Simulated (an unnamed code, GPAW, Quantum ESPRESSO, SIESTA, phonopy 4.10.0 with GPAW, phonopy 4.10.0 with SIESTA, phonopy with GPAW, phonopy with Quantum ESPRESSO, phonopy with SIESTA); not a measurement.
# KSnICl2 (P4/mmm): zone-centre modes from displaced atoms, part 2 of 2

Aim: the zone-centre modes of KSnICl2 (P4/mmm) from the forces on displaced atoms, in more than one program.

Quantum ESPRESSO 7.5; DFT LDA, plane waves, GBRV ultrasoft pseudopotentials (first level; the others are named where they enter).

So far, highest optical zone-centre mode (no LO-TO term) (cm⁻¹): step 5 (force constants by phonopy, Quantum ESPRESSO LDA (own cell)) 124.

The structure was built from a prototype and need not be the compound's stable phase.

## 7. Force constants by phonopy, GPAW LDA

Level of this step: DFT LDA, scalar-relativistic, plane waves, GPAW PAW setups (phonopy 4.10.0 with GPAW).

Contents of phonons.py:

```python
import numpy as np
import phonopy

ph = phonopy.load('phonopy_disp.yaml', produce_fc=False, is_nac=False)
f = np.load('forces.npy')
ph.forces = f - f.mean(axis=1, keepdims=True)
ph.produce_force_constants()
ph.symmetrize_force_constants()
ph.run_qpoints([[0, 0, 0]])
print('THz', np.round(ph.qpoints.frequencies[0], 3))
ph.set_irreps([0, 0, 0], degeneracy_tolerance=0.05)
ph.show_irreps()
```

Launch:

```sh
$ python phonons.py
```

What it wrote:

```text
THz [-2.247 -1.188 -1.188 -1.078 -0.    -0.     0.     1.04   1.04   1.524
  1.74   1.74   3.299  3.618  3.618]

-------------------------------
  Irreducible representations
-------------------------------
q-point: [0. 0. 0.]
Point group: 4/mmm
Point group at q-point: 4/mmm

Original rotation matrices:

     1         2         3         4         5         6
 --------  --------  --------  --------  --------  --------
  1  0  0  -1  0  0   0 -1  0   0  1  0  -1  0  0   1  0  0
  0  1  0   0 -1  0   1  0  0  -1  0  0   0 -1  0   0  1  0
  0  0  1   0  0 -1   0  0  1   0  0 -1   0  0  1   0  0 -1

     7         8         9        10        11        12
 --------  --------  --------  --------  --------  --------
  0  1  0   0 -1  0   1  0  0  -1  0  0   0 -1  0   0  1  0
 -1  0  0   1  0  0   0 -1  0   0  1  0  -1  0  0   1  0  0
  0  0  1   0  0 -1   0  0 -1   0  0  1   0  0 -1   0  0  1

    13        14        15        16
 --------  --------  --------  --------
 -1  0  0   1  0  0   0  1  0   0 -1  0
  0  1  0   0 -1  0   1  0  0  -1  0  0
  0  0 -1   0  0  1   0  0 -1   0  0  1

Transformation matrix:

 1.000  0.000  0.000
 0.000  1.000  0.000
 0.000  0.000  1.000

Rotation matrices after transformation matrix:

     E         i        C4        S4        C2        sgh
 --------  --------  --------  --------  --------  --------
  1  0  0  -1  0  0   0 -1  0   0  1  0  -1  0  0   1  0  0
  0  1  0   0 -1  0   1  0  0  -1  0  0   0 -1  0   0  1  0
  0  0  1   0  0 -1   0  0  1   0  0 -1   0  0  1   0  0 -1

    C4        S4        C2'       sgv      C2''       sgd
 --------  --------  --------  --------  --------  --------
  0  1  0   0 -1  0   1  0  0  -1  0  0   0 -1  0   0  1  0
 -1  0  0   1  0  0   0 -1  0   0  1  0  -1  0  0   1  0  0
  0  0  1   0  0 -1   0  0 -1   0  0  1   0  0 -1   0  0  1

    C2'       sgv      C2''       sgd
 --------  --------  --------  --------
 -1  0  0   1  0  0   0  1  0   0 -1  0
  0  1  0   0 -1  0   1  0  0  -1  0  0
  0  0 -1   0  0  1   0  0 -1   0  0  1

Character table:

  1 (  -2.247): A2u
    ( 1,   0.0) ( 1, 180.0) ( 1,   0.0) ( 1, 180.0) ( 1,   0.0) ( 1, 180.0)
    ( 1,   0.0) ( 1, 180.0) ( 1, 180.0) ( 1,   0.0) ( 1, 180.0) ( 1,   0.0)
    ( 1, 180.0) ( 1,   0.0) ( 1, 180.0) ( 1,   0.0)

  2 (  -1.188): Eu
    ( 2,   0.0) ( 2, 180.0) ( 0,   0.0) ( 0,   0.0) ( 2, 180.0) ( 2,   0.0)
    ( 0,   0.0) ( 0,   0.0) ( 0,   0.0) ( 0,   0.0) ( 0,   0.0) ( 0,   0.0)
    ( 0,   0.0) ( 0,   0.0) ( 0,   0.0) ( 0,   0.0)

  4 (  -1.078): B2u
    ( 1,   0.0) ( 1, 180.0) ( 1, 180.0) ( 1,   0.0) ( 1,   0.0) ( 1, 180.0)
    ( 1, 180.0) ( 1,   0.0) ( 1, 180.0) ( 1,   0.0) ( 1,   0.0) ( 1, 180.0)
    ( 1, 180.0) ( 1,   0.0) ( 1,   0.0) ( 1, 180.0)

  5 (  -0.000): Not found. Try adjusting tolerance value in IRREPS.
    ( 3,   0.0) ( 3, 180.0) ( 1,   0.0) ( 1, 180.0) ( 1, 180.0) ( 1,   0.0)
    ( 1,   0.0) ( 1, 180.0) ( 1, 180.0) ( 1,   0.0) ( 1, 180.0) ( 1,   0.0)
    ( 1, 180.0) ( 1,   0.0) ( 1, 180.0) ( 1,   0.0)

  8 (   1.040): Eu
    ( 2,   0.0) ( 2, 180.0) ( 0,   0.0) ( 0,   0.0) ( 2, 180.0) ( 2,   0.0)
    ( 0,   0.0) ( 0,   0.0) ( 0,   0.0) ( 0,   0.0) ( 0,   0.0) ( 0,   0.0)
    ( 0,   0.0) ( 0,   0.0) ( 0,   0.0) ( 0,   0.0)

 10 (   1.524): A2u
    ( 1,   0.0) ( 1, 180.0) ( 1,   0.0) ( 1, 180.0) ( 1,   0.0) ( 1, 180.0)
    ( 1,   0.0) ( 1, 180.0) ( 1, 180.0) ( 1,   0.0) ( 1, 180.0) ( 1,   0.0)
    ( 1, 180.0) ( 1,   0.0) ( 1, 180.0) ( 1,   0.0)

 11 (   1.740): Eu
    ( 2,   0.0) ( 2, 180.0) ( 0,   0.0) ( 0,   0.0) ( 2, 180.0) ( 2,   0.0)
    ( 0,   0.0) ( 0,   0.0) ( 0,   0.0) ( 0,   0.0) ( 0,   0.0) ( 0,   0.0)
    ( 0,   0.0) ( 0,   0.0) ( 0,   0.0) ( 0,   0.0)

 13 (   3.299): A2u
    ( 1,   0.0) ( 1, 180.0) ( 1,   0.0) ( 1, 180.0) ( 1,   0.0) ( 1, 180.0)
    ( 1,   0.0) ( 1, 180.0) ( 1, 180.0) ( 1,   0.0) ( 1, 180.0) ( 1,   0.0)
    ( 1, 180.0) ( 1,   0.0) ( 1, 180.0) ( 1,   0.0)

 14 (   3.618): Eu
    ( 2,   0.0) ( 2, 180.0) ( 0,   0.0) ( 0,   0.0) ( 2, 180.0) ( 2,   0.0)
    ( 0,   0.0) ( 0,   0.0) ( 0,   0.0) ( 0,   0.0) ( 0,   0.0) ( 0,   0.0)
    ( 0,   0.0) ( 0,   0.0) ( 0,   0.0) ( 0,   0.0)
```

Worked out from the results:

```
highest optical zone-centre mode (no LO-TO term) : 120.7 cm⁻¹
lowest optical zone-centre mode                  : -74.97 cm⁻¹
```

No LO-TO term; unit eigenvectors of the mass-weighted matrix. The modes at Γ (shares of kinetic energy by element, %) (negative means imaginary):

| mode | frequency (cm⁻¹) | K % | Sn % | Cl % | I % |
| --- | --- | --- | --- | --- | --- |
| 1 | -75.0 | 68 | 0 | 32 | 0 |
| 2 | -39.6 | 42 | 3 | 51 | 4 |
| 3 | -39.6 | 42 | 3 | 51 | 4 |
| 4 | -36.0 | 0 | 0 | 100 | 0 |
| 5 | 0.0 | 11 | 33 | 20 | 36 |
| 6 | 0.0 | 11 | 33 | 20 | 36 |
| 7 | 0.0 | 11 | 33 | 20 | 36 |
| 8 | 34.7 | 28 | 9 | 5 | 57 |
| 9 | 34.7 | 28 | 9 | 5 | 57 |
| 10 | 50.8 | 21 | 7 | 47 | 25 |
| 11 | 58.0 | 19 | 34 | 44 | 3 |
| 12 | 58.0 | 19 | 34 | 44 | 3 |
| 13 | 110.0 | 0 | 59 | 1 | 39 |
| 14 | 120.7 | 0 | 21 | 79 | 0 |
| 15 | 120.7 | 0 | 21 | 79 | 0 |

The highest optical mode goes from 124 cm⁻¹ in the first level to 121 cm⁻¹ in the same cell.

## 8. The two compared: Quantum ESPRESSO LDA GBRV ultrasoft 40 (own cell) and GPAW LDA 500

Modes are matched by rank at each shared wavevector, so modes of unlike symmetry can be paired where their order differs.

Numbers from this step:

```
root-mean-square difference : 2.28 cm⁻¹
largest difference          : 4.65 cm⁻¹
```

Mode numbers are those of the first run; the acoustic modes at Γ are left out. Frequencies side by side, by row:

| q (reciprocal lattice) | mode | Quantum ESPRESSO LDA GBRV ultrasoft 40 (own cell) (cm⁻¹) | GPAW LDA 500 (cm⁻¹) |
| --- | --- | --- | --- |
| 0 0 0 | 1 | -75.32 | -74.97 |
| 0 0 0 | 2 | -41.52 | -39.62 |
| 0 0 0 | 3 | -41.52 | -39.62 |
| 0 0 0 | 4 | -40.6 | -35.95 |
| 0 0 0 | 8 | 35.02 | 34.71 |
| 0 0 0 | 9 | 35.02 | 34.71 |
| 0 0 0 | 10 | 48.38 | 50.82 |
| 0 0 0 | 11 | 56.24 | 58.05 |
| 0 0 0 | 12 | 56.24 | 58.05 |
| 0 0 0 | 13 | 110.4 | 110 |
| 0 0 0 | 14 | 123.9 | 120.7 |
| 0 0 0 | 15 | 123.9 | 120.7 |

The largest difference on the solved modes is 4.7 cm⁻¹, 3.8 % of the first level's highest frequency, between 41i and 36i cm⁻¹ as paired by rank.

## 9. Forces on displaced atoms, SIESTA LDA TZP

Strictly confined atomic orbitals (TZP) keep the basis small; forces then carry an error of the basis and a ripple from the real-space grid.

This step: DFT LDA, numerical atomic orbitals (TZP), PseudoDojo norm-conserving pseudopotentials converted to PSML (SIESTA 5.4.2).

Contents of forces.py:

```python
import os
import numpy as np
from ase.io import read, write
from ase.units import Rydberg
from ase.calculators.siesta import Siesta
from ase.calculators.siesta.parameters import Species
from glob import glob

def calculator(label):
    return Siesta(label='siesta', directory=label, command='mpirun -n 4 siesta < PREFIX.fdf > PREFIX.out', xc='PW92', basis_set='TZP',
                  energy_shift=0.02 * Rydberg, mesh_cutoff=800 * Rydberg, spin='non-polarized', pseudo_path=os.path.abspath('pseudo'), symlink_pseudos=True,
                  species=[Species(symbol=e, basis_set='TZP', pseudopotential=e + '.psml') for e in ['K', 'Sn', 'Cl', 'I']],
                  fdf_arguments={'kgrid.MonkhorstPack': ['8 0 0 0.0', '0 8 0 0.0', '0 0 6 0.0'], 'SCF.DM.Tolerance': 1e-6, 'MaxSCFIterations': 200, 'SCF.MustConverge': True,
                                 'ElectronicTemperature': '0.1 eV', 'SCF.Mixer.Weight': 0.2, 'SCF.Mixer.History': 8, 'Diag.ParallelOverK': True,
                                 'Grid.CellSampling': ['0.5 0.5 0.0', '0.5 0.0 0.5', '0.0 0.5 0.5']})

forces = []
for name in sorted(glob('POSCAR-*')):
    atoms = read(name, format='vasp')
    atoms.calc = calculator(name.replace('POSCAR', 'disp'))
    forces.append(atoms.get_forces())
    print(name, 'energy', round(atoms.get_potential_energy(), 6), 'eV  largest force', round(float(abs(forces[-1]).max()), 5), 'eV/A', flush=True)
np.save('forces.npy', np.array(forces))
```

Contents of POSCAR:

```
K  Sn Cl I 
 1.0000000000000000
     5.3503583999999993    0.0000000000000000    0.0000000000000000
     0.0000000000000000    5.3503583999999993    0.0000000000000000
     0.0000000000000000    0.0000000000000000    6.0807659999999997
 K   Sn  Cl  I  
   1   1   2   1
Direct
  0.0000000000000000  0.0000000000000000  0.0000000000000000
  0.5000000000000000  0.5000000000000000  0.5000000000000000
  0.5000000000000000  0.0000000000000000  0.5000000000000000
  0.0000000000000000  0.5000000000000000  0.5000000000000000
  0.5000000000000000  0.5000000000000000  0.0000000000000000
```

Contents of displace.py:

```python
import phonopy
from phonopy.interface.calculator import read_crystal_structure, write_supercells_with_displacements

cell, info = read_crystal_structure('POSCAR', interface_mode='vasp')
ph = phonopy.Phonopy(cell, supercell_matrix=[1, 1, 1], primitive_matrix='P')
ph.generate_displacements(distance=0.01)
write_supercells_with_displacements('vasp', ph.supercell, ph.supercells_with_displacements)
ph.save('phonopy_disp.yaml')
print(len(ph.supercells_with_displacements), 'displaced supercells of', len(ph.supercell), 'atoms')
```

Launch:

```sh
$ python displace.py
$ python forces.py
```

What it wrote:

```text
POSCAR-001 energy -4198.80627 eV  largest force 0.00217 eV/A
POSCAR-002 energy -4198.806121 eV  largest force 0.03035 eV/A
POSCAR-003 energy -4198.806243 eV  largest force 0.01027 eV/A
POSCAR-004 energy -4198.806176 eV  largest force 0.02488 eV/A
```

Numbers from this step:

```
net force left over, by displaced cell : 2.00e-5, 2.90e-4, 1.30e-4, 8.00e-5 eV/Å
```

The largest force components lie between 0.0022 and 0.030 eV/Å; forces this small want a tight SCF.

## 10. Force constants by phonopy, SIESTA LDA TZP

phonons.py is that of step 7.

Launch:

```sh
$ python phonons.py
```

What it wrote:

```text
THz [-1.707 -0.537 -0.    -0.    -0.     0.22   0.22   1.549  1.549  1.591
  1.792  1.792  3.748  3.899  3.899]

-------------------------------
  Irreducible representations
-------------------------------
q-point: [0. 0. 0.]
Point group: 4/mmm
Point group at q-point: 4/mmm

Original rotation matrices:

     1         2         3         4         5         6
 --------  --------  --------  --------  --------  --------
  1  0  0  -1  0  0   0 -1  0   0  1  0  -1  0  0   1  0  0
  0  1  0   0 -1  0   1  0  0  -1  0  0   0 -1  0   0  1  0
  0  0  1   0  0 -1   0  0  1   0  0 -1   0  0  1   0  0 -1

     7         8         9        10        11        12
 --------  --------  --------  --------  --------  --------
[...]
13        14        15        16
 --------  --------  --------  --------
 -1  0  0   1  0  0   0  1  0   0 -1  0
  0  1  0   0 -1  0   1  0  0  -1  0  0
  0  0 -1   0  0  1   0  0 -1   0  0  1

Transformation matrix:

 1.000  0.000  0.000
 0.000  1.000  0.000
 0.000  0.000  1.000

Rotation matrices after transformation matrix:

[...]
0  0  1   0  0 -1   0  0 -1   0  0  1   0  0 -1   0  0  1

    C2'       sgv      C2''       sgd
 --------  --------  --------  --------
 -1  0  0   1  0  0   0  1  0   0 -1  0
  0  1  0   0 -1  0   1  0  0  -1  0  0
  0  0 -1   0  0  1   0  0 -1   0  0  1

Character table:

  1 (  -1.707): A2u
    ( 1,   0.0) ( 1, 180.0) ( 1,   0.0) ( 1, 180.0) ( 1,   0.0) ( 1, 180.0)
    ( 1,   0.0) ( 1, 180.0) ( 1, 180.0) ( 1,   0.0) ( 1, 180.0) ( 1,   0.0)
    ( 1, 180.0) ( 1,   0.0) ( 1, 180.0) ( 1,   0.0)

  2 (  -0.537): B2u
    ( 1,   0.0) ( 1, 180.0) ( 1, 180.0) ( 1,   0.0) ( 1,   0.0) ( 1, 180.0)
[...]
( 1, 180.0) ( 1,   0.0) ( 1,   0.0) ( 1, 180.0)

  3 (  -0.000): Not found. Try adjusting tolerance value in IRREPS.
[...]
( 1, 180.0) ( 1,   0.0) ( 1, 180.0) ( 1,   0.0)

  6 (   0.220): Eu
[...]
8 (   1.549): Not found. Try adjusting tolerance value in IRREPS.
[...]
11 (   1.792): Eu
[...]
13 (   3.748): A2u
[...]
( 1, 180.0) ( 1,   0.0) ( 1, 180.0) ( 1,   0.0)

 14 (   3.899): Eu
    ( 2,   0.0) ( 2, 180.0) ( 0,   0.0) ( 0,   0.0) ( 2, 180.0) ( 2,   0.0)
    ( 0,   0.0) ( 0,   0.0) ( 0,   0.0) ( 0,   0.0) ( 0,   0.0) ( 0,   0.0)
    ( 0,   0.0) ( 0,   0.0) ( 0,   0.0) ( 0,   0.0)
```

Worked out from the results:

| Property | Result |
| --- | --- |
| highest optical zone-centre mode (no LO-TO term) | 130.1 cm⁻¹ |
| lowest optical zone-centre mode | -56.95 cm⁻¹ |

No LO-TO term; unit eigenvectors of the mass-weighted matrix. The modes at Γ (shares of kinetic energy by element, %) (negative means imaginary):

| mode | frequency (cm⁻¹) | K % | Sn % | Cl % | I % |
| --- | --- | --- | --- | --- | --- |
| 1 | -57.0 | 66 | 0 | 34 | 0 |
| 2 | -17.9 | 0 | 0 | 100 | 0 |
| 3 | 0.0 | 11 | 33 | 20 | 36 |
| 4 | 0.0 | 11 | 33 | 20 | 36 |
| 5 | 0.0 | 11 | 33 | 20 | 36 |
| 6 | 7.3 | 17 | 4 | 61 | 18 |
| 7 | 7.3 | 17 | 4 | 61 | 18 |
| 8 | 51.7 | 35 | 16 | 4 | 45 |
| 9 | 51.7 | 35 | 16 | 4 | 45 |
| 10 | 53.1 | 23 | 9 | 45 | 23 |
| 11 | 59.8 | 37 | 31 | 31 | 0 |
| 12 | 59.8 | 37 | 31 | 31 | 0 |
| 13 | 125.0 | 0 | 58 | 1 | 41 |
| 14 | 130.1 | 0 | 15 | 84 | 1 |
| 15 | 130.1 | 0 | 15 | 84 | 1 |

Displacements in mode 1 (-57.0 cm⁻¹), the largest set to 1:
```
K1   0.00  0.00  1.00
Sn2  0.00  0.00  0.00
Cl3  0.00  0.00 -0.54
Cl4  0.00  0.00 -0.54
I5   0.00  0.00 -0.01
```

Displacements in mode 15 (130.1 cm⁻¹), the largest set to 1:
```
K1   0.00  0.01  0.00
Sn2  0.00 -0.23  0.00
Cl3  0.00  1.00  0.00
Cl4  0.00 -0.07  0.00
I5   0.00 -0.04  0.00
```

The highest optical mode goes from 124 cm⁻¹ in the first level to 130 cm⁻¹ in the same cell.

## 11. Side by side: Quantum ESPRESSO LDA GBRV ultrasoft 40 (own cell) and SIESTA LDA TZP

Modes are paired by rank here, not by symmetry.

Numbers from this step:

```yaml
root_mean_square_difference: 23.23 cm⁻¹
largest_difference: 48.87 cm⁻¹
```

Mode numbers are those of the first run; the acoustic modes at Γ are left out. Frequencies side by side, by row:

| q (reciprocal lattice) | mode | Quantum ESPRESSO LDA GBRV ultrasoft 40 (own cell) (cm⁻¹) | SIESTA LDA TZP (cm⁻¹) |
| --- | --- | --- | --- |
| 0 0 0 | 1 | -75.32 | -56.95 |
| 0 0 0 | 2 | -41.52 | -17.9 |
| 0 0 0 | 3 | -41.52 | 7.35 |
| 0 0 0 | 4 | -40.6 | 7.35 |
| 0 0 0 | 8 | 35.02 | 51.67 |
| 0 0 0 | 9 | 35.02 | 51.67 |
| 0 0 0 | 10 | 48.38 | 53.08 |
| 0 0 0 | 11 | 56.24 | 59.77 |
| 0 0 0 | 12 | 56.24 | 59.77 |
| 0 0 0 | 13 | 110.4 | 125 |
| 0 0 0 | 14 | 123.9 | 130.1 |
| 0 0 0 | 15 | 123.9 | 130.1 |

The largest difference on the solved modes is 48.9 cm⁻¹, 39 % of the first level's highest frequency, between 42i and 7 cm⁻¹ as paired by rank.

## 12. All levels side by side

Results are set side by side.

Optical modes at the zone centre, no LO-TO term. Levels:

| level | volume (Å³/atom) | highest (cm⁻¹) | median (cm⁻¹) | lowest optical (cm⁻¹) | imaginary modes |
| --- | --- | --- | --- | --- | --- |
| Quantum ESPRESSO LDA GBRV ultrasoft 40 (own cell) | 34.81 | 123.9 | 41.7 | -75.3 | 4 |
| GPAW LDA 500 | 34.81 | 120.7 | 42.8 | -75 | 4 |
| SIESTA LDA TZP | 34.81 | 130.1 | 52.4 | -57 | 2 |

The highest mode spans 120.7 to 130.1 cm⁻¹ over the rows.

## 13. Outcome

- space group after relaxation: P4/mmm
- highest and lowest optical mode, Quantum ESPRESSO LDA GBRV ultrasoft 40 (own cell): 124 and -75 cm⁻¹
- highest and lowest optical mode, GPAW LDA 500: 121 and -75 cm⁻¹
- highest and lowest optical mode, SIESTA LDA TZP: 130 and -57 cm⁻¹
- highest optical zone-centre mode (no LO-TO term) (first level): 123.9 cm⁻¹

In words: With Quantum ESPRESSO LDA the optical modes of KSnICl2 at the zone centre run from 75i to 124 cm⁻¹, so the structure is a saddle point at this level. In the first level's cell, GPAW LDA 500 misses Quantum ESPRESSO LDA GBRV ultrasoft 40 by 1.8 %, and SIESTA LDA TZP, the farthest, misses it by 19 % of its highest frequency (root mean square). GPAW LDA 500 and SIESTA LDA TZP stand 18 % apart by the same measure. Imaginary modes count as negative numbers here; near zero a small change of the force constants moves a frequency far, so these shares overstate differences in soft modes and another measure could rank the levels otherwise. The levels ran on unlike k meshes (6×6×6 and 8×8×6), which enters the differences in a metal. Where modes are paired by rank, a crossing of modes can hide larger changes than these shares show. Every level has imaginary modes at the zone centre, so this structure is a saddle point. These are harmonic frequencies at zero temperature: anharmonic shifts and linewidths and thermal expansion are left out. Spin-orbit coupling is left out, which can matter for the heavy elements here. The functional closes or nearly closes the gap here, so the crystal was run with smearing as for a metal, whatever it is in nature. The unnamed code's run uses PAW files made for PBE under another functional. The structure is a hypothetical one, built on a prototype. The electrons are smeared by 0.1 eV in the forces, which acts like an electron temperature; in a metal or semimetal, modes can move by several per cent with it and with the k mesh.

[Host names and launcher messages were left out of these logs when they were recorded.]

[Logs are printed without paths, hosts, clocks, repeated set-up lines and the standing remarks that a program may print on its own settings, such as how far it seeks lower states.]

[Hosts, paths, dates, database ids (printed as entryN), source tags and the programs' standing remarks are cut or masked in the printed files.]
